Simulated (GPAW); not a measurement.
## 2H-MoOSe monolayer: dipole along the normal against field, fitted and tested on a withheld row

System: 2H-MoOSe monolayer, 1 Se, 1 Mo and 1 O in the cell. Cell as run: a = 3.049, b = 3.049, c = 20.896 Å, angles 90.0, 90.0, 120.0°, 3 atoms. From the study “2H-MoOSe monolayer in an electric field”.

Method: GPAW, PAW setups; layer in a repeated cell with vacuum, relaxation of atoms and in-plane cell; induced dipole against applied field (GPAW 26.7.0). Settings shared by all rows: cutoff 500 eV. The levels nearest the Fermi level on the mesh lie 0.859 eV apart, so the slab is gapped there: the smearing puts the Fermi level inside the gap, and from either face the ionisation energy is the work function plus 0.41 eV. Both are Kohn-Sham levels on the mesh, and semilocal gaps are too small, so the affinity tends to come out too large and the ionisation energy too small. The relaxation of atoms and cell ran in a fully periodic cell without the dipole layer, so the atoms of this polar layer felt a small spurious field. The layer's cell and atoms come from the relaxation; spin-orbit coupling and temperature are left out.

Results; the value marked ? is withheld:

```
field (V/Å)  dipole along the normal (e·Å)
       -0.2                              ?
       -0.1                        -0.1256
      -0.05                        -0.1155
          0                        -0.1053
       0.05                        -0.0952
        0.1                        -0.0850
        0.2                        -0.0646
        0.3                        -0.0443
```

**Question.** What dipole along the normal should the row at field = -0.2 V/Å hold? Fit a suitable law to the other rows.

**Law.** In a weak field the induced dipole is proportional to the field, so the points should lie on a straight line whose intercept is the permanent dipole. In symbols, p = c0 + c1 F, with dipole along the normal in e·Å.

**Fit.** Least squares on 7 rows: the means are 0.0714286 for F and -0.0907857 for the value; the sums about the means are Sxx = 0.119286 and Sxy = 0.0242579. So c1 = Sxy/Sxx = 0.203359 and c0 = -0.0907857 − c1 × 0.0714286 = -0.105311.

```
field (V/Å)  computed       fit  computed − fit
       -0.1   -0.1256  -0.12565         0.00005
      -0.05   -0.1155  -0.11548        -0.00002
          0   -0.1053  -0.10531         0.00001
       0.05   -0.0952  -0.09514        -0.00006
        0.1   -0.0850  -0.08498        -0.00002
        0.2   -0.0646  -0.06464         0.00004
        0.3   -0.0443  -0.04430         0.00000
```

The slope, 0.203 e Å²/V, is the response of the cell; times 14.40 eV Å it is a polarisability volume α of 2.93 Å³. Over the cell's area of 8.051 Å², 4πα/A = 4.57 Å, which in a slab model is d (1 − 1/ε).

**Prediction.** At field = -0.2 V/Å the law predicts -0.14598 e·Å. The computed value is -0.1459 e·Å, 0.00008 above the prediction (0.1 % of it). The row lies beyond the fitted rows, so this is an extrapolation. The miss is 2.4 times the rms residual of the fit, 0.00003.

Measured cost of this study's runs, whether or not they are used above (GPAW, whole script, PBE, MoSeO, 3 atoms, k-mesh 12×12, cutoff 500 eV): 8 runs, 30 s to 1.7 min each, on 1 thread of Arm Neoverse V1, shared host.

[Logs are printed without paths, hosts, clocks, repeated set-up lines and the standing remarks that a program may print on its own settings, such as how far it seeks lower states.]

[Hosts, paths, dates, database ids (printed as entryN), source tags and the programs' standing remarks are cut or masked in the printed files.]
